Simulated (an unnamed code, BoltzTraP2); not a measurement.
**Na3SF (invented, antiperovskite type): band edges, effective masses and transport**

How do electrons and holes move in Na3SF (invented, antiperovskite type)? Find the band edges, their curvature and the transport coefficients against doping.

Method: DFT PBEsol, scalar-relativistic, plane waves, PAW, in the unnamed code.

**1. The starting structure**

It takes space group Pm-3m (No. 221, cubic). Conventional cell: a = 5.720 Å, b = 5.720 Å, c = 5.720 Å, α = 90.00°, β = 90.00°, γ = 90.00°. Nearest to F lie 12 Na at 4.04 Å. S has 6 Na at 2.86 Å nearest. Nearest to Na lie 2 S at 2.86 Å. Farther neighbours and most contacts between anions are not listed.

**2. A first look on a coarse mesh**

A coarse mesh with broad smearing shows cheaply whether there is a gap and how far the cell is from rest. The later settings follow from it.

input.yaml

```yaml
crystal:
  lattice:
    - [5.72, 0.0, 0.0]
    - [0.0, 5.72, 0.0]
    - [0.0, 0.0, 5.72]
  atoms:
    - { symbol: F, position: [0.0, 0.0, 0.0] }
    - { symbol: S, position: [0.5, 0.5, 0.5] }
    - { symbol: Na, position: [0.5, 0.5, 0.0] }
    - { symbol: Na, position: [0.5, 0.0, 0.5] }
    - { symbol: Na, position: [0.0, 0.5, 0.5] }
kpoints:
  mp_grid: { grid: [4, 4, 4] }
hamiltonian:
  xc: pbesol
scf:
  occupations: { method: gaussian, width: 0.1 }
output:
  forces: true
  stress: true
  eigenvalues: true
```

Command:

```sh
dft run input.yaml --threads 4 --pin off --max-ram 9216MiB --backend cpu --events-out ev --progress --plain --runs-dir out
```

Numbers of over 12 decimals in the logs are rounded to 6 here.

Output:

```text
Engine: dft, aarch64-unknown-linux-gnu
Pseudopotentials: kind: paw
Pseudopotential: F, paw, valence charge 7, recommended cutoff 420 eV (normal), F.paw
Pseudopotential: S, paw, valence charge 6, recommended cutoff 420 eV (normal), S.paw
Pseudopotential: Na, paw, valence charge 9, recommended cutoff 420 eV (normal), Na.paw
Functional definition: PBEsol
  exchange = pbesol_x
  correlation = pbesol_c
Crystal: 5 atoms, lattice volume = 187.149 Å³
Basis set: ecut = 420 eV, 3743 PW (Γ), exchange–correlation on 80×80×80 points (8 copies of the dense FFT grid, shifted against one another)
Bands: 25, of which v1, the nominal top of the filled ones, is band 20 counted from 1 (19 counted from 0)
Symmetry: 48 space group operations
Space group: Pm-3m (ITA 221), of the structure as read, at distance tolerance 5.7e-5 Å
k-points: 10 of 64
Non-local potential: F, projectors of the file, l = 0: 2, l = 1: 2, l = 2: 1
Non-local potential: S, projectors of the file, l = 0: 2, l = 1: 2, l = 2: 2
Non-local potential: Na, projectors of the file, l = 0: 3, l = 1: 2, l = 2: 1
PAW form: soft (Blöchl's): semilocal exchange-correlation on the pseudo side does not see the compensation charge
PAW frozen core: F, regenerated for the run's functional, and the local potential with it (the file was generated under x = pbe(κ = 0.804, μ = 0.219515), c = pbe(β = 0.066725))
PAW frozen core: S, regenerated for the run's functional, and the local potential with it (the file was generated under x = pbe(κ = 0.804, μ = 0.219515), c = pbe(β = 0.066725))
PAW frozen core: Na, regenerated for the run's functional, and the local potential with it (the file was generated under x = pbe(κ = 0.804, μ = 0.219515), c = pbe(β = 0.066725))
PAW one-centre angular grid: F, 110 points (default); XC on 64 Gauss nodes
PAW one-centre angular grid: S, 110 points (default); XC on 64 Gauss nodes
PAW one-centre angular grid: Na, 110 points (default); XC on 64 Gauss nodes
Initial density: superposition of atomic densities (neutral atoms: chi_scale 0, normalization atom), corrected by the library's trained network
Initial wavefunctions: pseudopotential atomic-orbital guess
Functional: x = pbesol(κ = 0.804, μ = 0.123457), c = pbesol(β = 0.046)
SCF iter   1: F=—  HF=-6115.764073 eV  |F-HF|=—  |Δ(HF+E_count)|=         —  Δρ=4.86e-3  dr2=3.77e-2  ethr=1.77e-3  ⟨swp⟩=6.4  Hψ=1109  notcnv=0
preconditioner: auto → Resta (q_TF=auto, 2.110 Å⁻¹)  ε∞=3.2  [insulator: Δε(μ)=1.790 eV  Ē_g=6.781 eV  σ=0.100 eV  W_gap=1.00  n_scr=26 (ndim 8)  ℏωp=10.2 eV  f_vac=0.418  D(μ)=0.00/eV (n_scr^D=0)  ε∞_Penn≈3.2]
SCF iter   2: F=—  HF=-6115.756343 eV  |F-HF|=—  |Δ(HF+E_count)|=   7.73e-3  Δρ=3.06e-3  dr2=1.20e-2  ethr=9.43e-5  ⟨swp⟩=2.0  Hψ=445  notcnv=0  defer=4
SCF iter   3: F=—  HF=-6115.754147 eV  |F-HF|=—  |Δ(HF+E_count)|=   2.20e-3  Δρ=4.65e-4  dr2=8.40e-4  ethr=3.00e-5  ⟨swp⟩=2.0  Hψ=320  notcnv=0
automatic band count: iteration 3 solves 24 bands in place of 25: the levels show a gap, and the empty bands left out lie too high to hold charge; the band table lists the bands solved (type scf.n_extra_bands for more)
SCF iter   4: F=—  HF=-6115.754451 eV  |F-HF|=—  |Δ(HF+E_count)|=   3.04e-4  Δρ=1.82e-4  dr2=1.19e-4  ethr=2.10e-6  ⟨swp⟩=3.0  Hψ=437  notcnv=0
SCF iter   5: F=—  HF=-6115.754524 eV  |F-HF|=—  |Δ(HF+E_count)|=   7.36e-5  Δρ=5.83e-5  dr2=8.74e-6  ethr=2.97e-7  ⟨swp⟩=2.0  Hψ=310  notcnv=0
SCF iter   6: F=—  HF=-6115.754614 eV  |F-HF|=—  |Δ(HF+E_count)|=   8.96e-5  Δρ=1.93e-5  dr2=5.88e-7  ethr=2.19e-8  ⟨swp⟩=2.0  Hψ=440  notcnv=0
SCF iter   7: F=-6115.754615 eV  HF=-6115.754615 eV  |F-HF|=1.30e-7  |Δ(HF+E_count)|=   1.43e-6  Δρ=4.67e-6  dr2=8.79e-8  ethr=2.50e-10  ⟨swp⟩=6.5  Hψ=1118  notcnv=0
SCF 1 converged in 7 iterations: F = -6115.754615 eV  dr2 = 8.79e-8
  greatest PAW one-centre occupation: 0.999 electrons in one spin orbital (limit 2), on the Na atom at site 3 (counted from 0), in its partial waves of l = 0
SCF converged after 7 iterations
Free energy (F): -6115.754615 eV
Harris-Foulkes:  -6115.754615 eV  (|F-HF|=1.30e-7)
Internal energy: -6115.754615 eV  (E = F + TS)
E sigma→0 (E₀):  -6115.754615 eV
Fermi energy:    -0.173912 eV
--- Per-component energies (eV) ---
  E_band       = -829.559918
  E_kinetic    = 669.920260
  E_local      = -5534.704962  (includes V_loc(G=0)·N_el)
  E_nonlocal   = 448.882612
  E_hartree    = 2054.382559
  E_xc         = -288.258815
  E_vxc        = -335.321424  (∫ρ·V_xc dr)
  E_paw        = -1537.428125  (= ΣΔE_a)
  E_vpaw       = -187.100610  (= ΣTr[D̂ρ^β])
  E_aug_tail   = 0.001879  (compensation charges beyond the density's cutoff)
  E_ewald      = -1928.818496
  E_core_change = 0.268473  (= ΣΔE_core)
  E_smearing   = -0.000000  (= −TS)
  E_closure    = 0.000000  (closes the sum)
  Σ components = -6115.754615   (vs F -6115.754615, Δ=0.00e0)
--- Forces (eV/Å), atoms counted from 1 ---
  atom   1  F     -0.00000000     0.00000000     0.00000000
  atom   2  S      0.00000000    -0.00000000    -0.00000000
  atom   3  Na     0.00000000    -0.00000000     0.00000000
  atom   4  Na     0.00000000    -0.00000000    -0.00000000
  atom   5  Na     0.00000000    -0.00000000    -0.00000000
  max |Σ_I F_I| component: 2.44e-28 eV/Å
--- Stress (GPa, compression-positive) ---
       -3.288126       0.000000       0.000000
        0.000000      -3.288126       0.000000
        0.000000       0.000000      -3.288126
  P = ⅓ Tr σ = -3.2881 GPa (-32.881 kbar)
--- Band table (eV; the first three rows and the last of 10) ---
  k-point 0: bands = [... 16 lower, -1.6941, -1.1634, -1.1634, -1.1634, 0.8066, 3.9200, 3.9200, 5.9773]
  k-point 1: bands = [... 16 lower, -1.6649, -1.2464, -1.1821, -1.1821, 1.3078, 3.6280, 4.1887, 5.5229]
  k-point 2: bands = [... 16 lower, -1.6327, -1.3025, -1.2041, -1.2041, 2.0766, 2.8573, 4.7268, 5.2052]
  k-point 9: bands = [... 16 lower, -1.9621, -1.2631, -1.2631, -1.2631, 3.5125, 3.5125, 3.5125, 4.9399]
```

Wall time 0.67 s (4 threads of Arm Neoverse V2, shared host); peak memory 0.41 GiB; 2.2 s of CPU time.

Numbers from this step:

```
free energy                         : -6115.7546 eV
pressure                            : -3.288 GPa
energy per atom                     : -1223.1509 eV
volume per atom                     : 37.43 Å³
VBM k                               : 0, 0, 0
CBM k                               : 0, 0, 0
gap on the ground-state mesh        : 1.970 eV
direct gap on the ground-state mesh : 1.970 eV
```

The cell starts stretched (-3.3 GPa), and the mesh shows a gap of 1.97 eV.

**3. Relaxing the structure**

Gaps and masses hang on the geometry, which is therefore relaxed at this level first.

input.yaml, the sections that differ from step 2:

```yaml
kpoints:
  mp_grid: { grid: [6, 6, 6] }
scf:
  occupations: { method: gaussian, width: 0.02 }
output:
  forces: true
  stress: true
  eigenvalues: true
  write_density: true
  write_potential: true
  elf: true
  volumetric_format: npy
relax:
  adjacent_minimum: "off"
  f_tol: 0.005
  max_steps: 80
  cell: { stress_tol: 0.05 }
# crystal, hamiltonian: as in step 2
```

Output:

```text
[...]
Crystal: 5 atoms, lattice volume = 187.149 Å³
Basis set: ecut = 420 eV, 3743 PW (Γ), exchange–correlation on 80×80×80 points (8 copies of the dense FFT grid, shifted against one another)
Bands: 25, of which v1, the nominal top of the filled ones, is band 20 counted from 1 (19 counted from 0)
Symmetry: 48 space group operations
[...]
k-points: 20 of 216
[...]
SCF iter   1: F=—  HF=-6115.764390 eV  |F-HF|=—  |Δ(HF+E_count)|=         —  Δρ=4.87e-3  dr2=3.70e-2  ethr=1.77e-3  ⟨swp⟩=7.5  Hψ=2185  notcnv=0
[...]
SCF iter   8: F=-6115.754742 eV  HF=-6115.754742 eV  |F-HF|=3.61e-8  |Δ(HF+E_count)|=   4.82e-7  Δρ=2.12e-6  dr2=1.23e-8  ethr=2.50e-10  ⟨swp⟩=12.3  Hψ=3334  notcnv=0
SCF 1 converged in 8 iterations: F = -6115.754742 eV  dr2 = 1.23e-8
  Residual-converged pass: ⟨swp⟩=1.0  Hψ=589  notcnv=0  max |occ|·‖R‖ = 7.0e-9 eV (tolerance 1.0e-8 eV)  dr2=1.23e-8  dr2_onsite=9.93e-10  max |Δocc| = 0.0e0
[...]
relax step   1: F+E_penalty+E_count = -6115.75474170 eV  Δ(F+E_penalty+E_count) = +0.000e0 eV  max|allowed force component| = 2.275e-28 eV/Å  Δτ_max = 0.0000 Å  P = -3.289 GPa  Ω = 187.149 Å³  (8 SCF iters, dr2 threshold 1.00e-7 eV, accepted)
Crystal: 5 atoms, lattice volume = 167.487 Å³
Basis set: ecut = 420 eV, 3239 PW (Γ), exchange–correlation on 80×80×80 points (8 copies of the dense FFT grid, shifted against one another)
[...]
iter 1 solved again at ethr=1.57e-3 eV; its pass at ethr=3.10e-3 eV (dr2=6.30e-1 eV) is discarded
[...]
SCF iter   8: F=-6116.133329 eV  HF=-6116.133329 eV  |F-HF|=1.17e-8  |Δ(HF+E_count)|=   1.57e-6  Δρ=9.45e-6  dr2=1.85e-7  ethr=1.25e-9  ⟨swp⟩=10.1  Hψ=3451  notcnv=0
SCF 2 converged in 8 iterations: F = -6116.133329 eV  dr2 = 1.85e-7
relax step   2: F+E_penalty+E_count = -6116.13332946 eV  Δ(F+E_penalty+E_count) = -3.786e-1 eV  max|allowed force component| = 5.496e-30 eV/Å  Δτ_max = 0.0000 Å  P = -2.659 GPa  Ω = 167.487 Å³  energy of the carried Pulay correction = +9.297e-3 eV  (8 SCF iters, dr2 threshold 5.00e-7 eV, accepted)
Crystal: 5 atoms, lattice volume = 143.333 Å³
Basis set: ecut = 420 eV, 2801 PW (Γ), exchange–correlation on 80×80×80 points (8 copies of the dense FFT grid, shifted against one another)
SCF iter   1: F=—  HF=-6116.708729 eV  |F-HF|=—  |Δ(HF+E_count)|=         —  Δρ=2.61e-2  dr2=1.27e0  ethr=3.10e-3  ⟨swp⟩=5.3  Hψ=1990  notcnv=0
[...]
SCF iter   9: F=-6116.435614 eV  HF=-6116.435614 eV  |F-HF|=4.31e-8  |Δ(HF+E_count)|=   1.00e-6  Δρ=3.36e-6  dr2=2.86e-8  ethr=1.25e-9  ⟨swp⟩=12.9  Hψ=3790  notcnv=0
SCF 3 converged in 9 iterations: F = -6116.435614 eV  dr2 = 2.86e-8
[...]
relax step   3: F+E_penalty+E_count = -6116.43561358 eV  Δ(F+E_penalty+E_count) = -3.023e-1 eV  max|allowed force component| = 1.123e-29 eV/Å  Δτ_max = 0.0000 Å  P = -0.922 GPa  Ω = 143.333 Å³  energy of the carried Pulay correction = +2.224e-2 eV  (9 SCF iters, dr2 threshold 5.00e-7 eV, accepted)
[...]
relax step   4: F+E_penalty+E_count = -6116.45981968 eV  Δ(F+E_penalty+E_count) = -2.421e-2 eV  max|allowed force component| = 1.628e-29 eV/Å  Δτ_max = 0.0000 Å  P = +0.436 GPa  Ω = 133.173 Å³  energy of the carried Pulay correction = +2.827e-2 eV  (8 SCF iters, dr2 threshold 5.00e-7 eV, accepted)
[...]
relax step   5: F+E_penalty+E_count = -6116.46172004 eV  Δ(F+E_penalty+E_count) = -1.900e-3 eV  max|allowed force component| = 1.209e-29 eV/Å  Δτ_max = 0.0000 Å  P = -0.036 GPa  Ω = 136.275 Å³  energy of the carried Pulay correction = +2.639e-2 eV  (6 SCF iters, dr2 threshold 4.75e-7 eV, accepted)
[...]
relax step   6: F+E_penalty+E_count = -6116.45475368 eV  Δ(F+E_penalty+E_count) = +6.966e-3 eV  max|allowed force component| = 1.240e-29 eV/Å  Δτ_max = 0.0000 Å  P = -0.126 GPa  Ω = 136.275 Å³  stress off target by 1.26e-1 GPa  SCF on the basis re-selected at this cell (its energy is not comparable with the rows above)  (7 SCF iters)
[...]
relax step   7: F+E_penalty+E_count = -6116.45561120 eV  Δ(F+E_penalty+E_count) = -8.575e-4 eV  max|allowed force component| = 9.076e-29 eV/Å  Δτ_max = 0.0000 Å  P = -0.002 GPa  Ω = 135.455 Å³  energy of the carried Pulay correction = +5.294e-4 eV  (6 SCF iters, dr2 threshold 3.98e-8 eV, accepted)
[...]
SCF iter   6: F=-6116.455152 eV  HF=-6116.455152 eV  |F-HF|=8.00e-11  |Δ(HF+E_count)|=  5.38e-10  Δρ=1.05e-7  dr2=2.11e-11  ethr=1.00e-12  ⟨swp⟩=6.0  Hψ=2018  notcnv=0
SCF 8 converged in 6 iterations: F = -6116.455152 eV  dr2 = 2.11e-11
relax step   8: F+E_penalty+E_count = -6116.45515171 eV  Δ(F+E_penalty+E_count) = +4.595e-4 eV  max|allowed force component| = 8.793e-29 eV/Å  Δτ_max = 0.0000 Å  P = -0.008 GPa  Ω = 135.455 Å³  stress off target by 7.51e-3 GPa  SCF on the basis re-selected at this cell (its energy is not comparable with the rows above)  (6 SCF iters)
[...]
SCF converged after 6 iterations
Free energy (F): -6116.455152 eV
[...]
Internal energy: -6116.455152 eV  (E = F + TS)
E sigma→0 (E₀):  -6116.455152 eV
Fermi energy:    1.054893 eV
[...]
--- Stress (GPa, compression-positive) ---
       -0.007506      -0.000000       0.000000
       -0.000000      -0.007506      -0.000000
        0.000000      -0.000000      -0.007506
  P = ⅓ Tr σ = -0.0075 GPa (-0.075 kbar)
--- Band table (eV; the first three rows and the last of 20) ---
  k-point 0: bands = [... 16 lower, -0.7340, -0.2698, -0.2698, -0.2698, 2.3794, 5.9976, 5.9976, 8.5894, ... 1 higher]
  k-point 1: bands = [... 16 lower, -0.7012, -0.4152, -0.2984, -0.2984, 2.7040, 5.9329, 6.1588, 7.8638, ... 1 higher]
  k-point 2: bands = [... 16 lower, -0.6122, -0.5839, -0.3786, -0.3786, 3.4502, 5.4034, 6.6376, 7.3136, ... 1 higher]
  k-point 19: bands = [... 16 lower, -1.0116, -0.5904, -0.5904, -0.5904, 5.2094, 5.2094, 5.2094, 7.7253, ... 1 higher]
--- Relaxed structure (6 steps of the walk, 6 accepted, 2 SCFs on fresh bases) ---
  F+E_penalty+E_count = -6116.45515171 eV   max|allowed force component| = 8.793e-29 eV/Å   (the final SCF, on the basis selected at the relaxed cell)
  cell:  # Å, volume = 135.4552 Å³
    - [5.135687, 0, 0]
    - [0, 5.135687, 0]
    - [0, 0, 5.135687]
  atoms:
    - { symbol: F, position: [0, 0, 0] }
    - { symbol: S, position: [0.500000, 0.500000, 0.500000] }
    - { symbol: Na, position: [0.500000, 0.500000, 0] }
    - { symbol: Na, position: [0.500000, 0, 0.500000] }
    - { symbol: Na, position: [0, 0.500000, 0.500000] }
```

Wall time 9.2 s (4 threads); peak memory 0.5 GiB; 34 s of CPU time.

Step by step:

| step | energy less that of the first step (eV) | largest force component (eV/Å) | pressure (GPa) | volume (Å³) |
| --- | --- | --- | --- | --- |
| 1 | 0.0000 | 0.0000 | -3.29 | 187.15 |
| 2 | -0.3786 | 0.0000 | -2.66 | 167.49 |
| 3 | -0.6809 | 0.0000 | -0.92 | 143.33 |
| 4 | -0.7051 | 0.0000 | 0.44 | 133.17 |
| 5 | -0.7070 | 0.0000 | -0.04 | 136.27 |
| 6* | -0.7000 | 0.0000 | -0.13 | 136.27 |
| 7 | -0.7009 | 0.0000 | 0.00 | 135.46 |
| 8* | -0.7004 | 0.0000 | -0.01 | 135.46 |

Relaxation steps marked * repeat the geometry before them on a plane-wave basis chosen anew for their cell, so energy and pressure can jump there.

The run keeps the 48 symmetry operations that it works with, so distortions that break them were not tested.

| conventional cell, symmetrised | before | after | change |
| --- | --- | --- | --- |
| a (Å) | 5.720 | 5.136 | -10.2 % |
| b (Å) | 5.720 | 5.136 | -10.2 % |
| c (Å) | 5.720 | 5.136 | -10.2 % |
| volume (Å³/atom) | 37.43 | 27.09 | -27.6 % |

The relaxed structure:

```cif
data_structure
_symmetry_space_group_name_H-M 'P 1'
_symmetry_Int_Tables_number 1
_cell_length_a 5.1357
_cell_length_b 5.1357
_cell_length_c 5.1357
_cell_angle_alpha 90.000
_cell_angle_beta 90.000
_cell_angle_gamma 90.000
_cell_volume 135.46
loop_
_atom_site_label
_atom_site_type_symbol
_atom_site_fract_x
_atom_site_fract_y
_atom_site_fract_z
_atom_site_occupancy
F1 F 0.00000 0.00000 0.00000 1
S2 S 0.50000 0.50000 0.50000 1
Na3 Na 0.50000 0.50000 0.00000 1
Na4 Na 0.50000 0.00000 0.50000 1
Na5 Na 0.00000 0.50000 0.50000 1
```

Numbers from this step:

```
free energy                         : -6116.4552 eV
pressure                            : -0.007506 GPa
energy per atom                     : -1223.2910 eV
volume per atom                     : 27.09 Å³
gap on the ground-state mesh        : 2.649 eV
direct gap on the ground-state mesh : 2.649 eV
```

Valence density in the ac plane at fractional y = 0.500, with atoms of S and Na within 0.2 Å of it. It is the smooth field of the valence electrons, not physical close to the nuclei.

Ten steps, logarithmic in the rise over the least value, from '_' (0 e/Å³) to '@' (18 e/Å³), each cell a mean:
```
__________==%%@@**::________
__________..==++--__________
____________......__________
________....::::....________
::..____..::------::..____::
##++....::--======--....--**
@@##--..--==--..==--::..++@@
@@**::..::==----==--::..==%%
++--....::--====--::..__..==
..______..::::--::....______
__________........__________
__________..::--..__________
__________--**##++..________
________..++@@@@##::________
```
Columns run along a (5.1 Å), rows up along c (5.1 Å). Atoms in or near the plane, at fractional coordinates: S at (0.50, 0.50), Na at (0.50, 0.00), Na at (0.00, 0.50).

ELF in the ac plane at fractional y = 0.500, with atoms of S and Na within 0.2 Å of it. It is the smooth field of the valence electrons, not physical close to the nuclei.

Values, 14 rows by 14 columns, each cell a mean:
```
0.00 0.01 0.01 0.01 0.10 0.49 0.53 0.44 0.58 0.29 0.03 0.01 0.01 0.01
0.01 0.01 0.02 0.03 0.03 0.15 0.38 0.44 0.29 0.07 0.02 0.03 0.02 0.01
0.00 0.01 0.07 0.20 0.21 0.15 0.13 0.13 0.13 0.18 0.22 0.14 0.03 0.01
0.04 0.02 0.07 0.40 0.63 0.67 0.66 0.66 0.67 0.66 0.56 0.22 0.02 0.03
0.38 0.18 0.05 0.41 0.77 0.85 0.85 0.85 0.86 0.82 0.66 0.18 0.07 0.29
0.57 0.51 0.12 0.36 0.81 0.85 0.67 0.55 0.78 0.86 0.67 0.13 0.29 0.58
0.27 0.54 0.21 0.33 0.82 0.79 0.24 0.04 0.55 0.85 0.66 0.13 0.44 0.44
0.44 0.56 0.17 0.34 0.82 0.82 0.45 0.24 0.67 0.85 0.66 0.13 0.38 0.53
0.55 0.35 0.07 0.38 0.80 0.86 0.82 0.79 0.85 0.85 0.67 0.15 0.15 0.49
0.14 0.05 0.06 0.42 0.72 0.80 0.82 0.82 0.81 0.77 0.63 0.21 0.03 0.10
0.01 0.01 0.08 0.31 0.42 0.38 0.34 0.33 0.36 0.41 0.40 0.20 0.03 0.01
0.01 0.01 0.04 0.08 0.06 0.07 0.17 0.21 0.12 0.05 0.07 0.07 0.02 0.01
0.01 0.01 0.01 0.01 0.05 0.35 0.56 0.54 0.51 0.18 0.02 0.01 0.01 0.01
0.00 0.01 0.01 0.01 0.14 0.55 0.44 0.27 0.57 0.38 0.04 0.00 0.01 0.00
```
Columns run along a (5.1 Å), rows up along c (5.1 Å). Atoms in or near the plane, at fractional coordinates: S at (0.50, 0.50), Na at (0.50, 0.00), Na at (0.00, 0.50).

Electrostatic potential energy in the ac plane at fractional y = 0.500, with atoms of S and Na within 0.2 Å of it. With pseudopotentials it is smooth inside the atoms' cores, unlike the true potential.

Values in eV, 14 rows by 14 columns, each cell a mean:
```
  4   4   4   2  -1 -14 -46 -54 -31  -5   1   3   4   4
  4   4   4   3   1  -3 -13 -18  -8  -1   2   3   4   4
  3   3   4   4   3   2   0  -1   1   3   4   4   3   3
  1   2   3   4   4   3   1   0   2   4   4   4   2   1
 -7  -3   1   3   3  -2 -11 -15  -7   1   4   3  -1  -5
-41 -19  -2   2   0 -16 -33 -35 -28  -7   2   1  -8 -31
-56 -41  -7   1  -4 -27 -31 -25 -35 -15   0  -1 -18 -54
-54 -31  -5   1  -2 -23 -35 -31 -33 -11   1   0 -13 -46
-19  -8   0   3   2  -7 -23 -27 -16  -2   3   2  -3 -14
 -2   0   2   4   4   2  -2  -4   0   3   4   3   1  -1
  2   3   3   4   4   3   1   1   2   3   4   4   3   2
  4   4   4   3   2   0  -5  -7  -2   1   3   4   4   4
  4   4   4   3   0  -8 -31 -41 -19  -3   2   3   4   4
  4   4   4   2  -2 -19 -54 -56 -41  -7   1   3   4   4
```
Columns run along a (5.1 Å; values clipped at the 3rd and 97th percentile), rows up along c (5.1 Å). Atoms in or near the plane, at fractional coordinates: S at (0.50, 0.50), Na at (0.50, 0.00), Na at (0.00, 0.50).

(Continued in part 2 of 3.)

[Launcher and loader lines and one remark on files are left out of these logs.]

[Logs are printed without paths, hosts, clocks, repeated set-up lines and the standing remarks that a program may print on its own settings, such as how far it seeks lower states.]

[Hosts, paths, dates, database ids (printed as entryN), source tags and the programs' standing remarks are cut or masked in the printed files.]
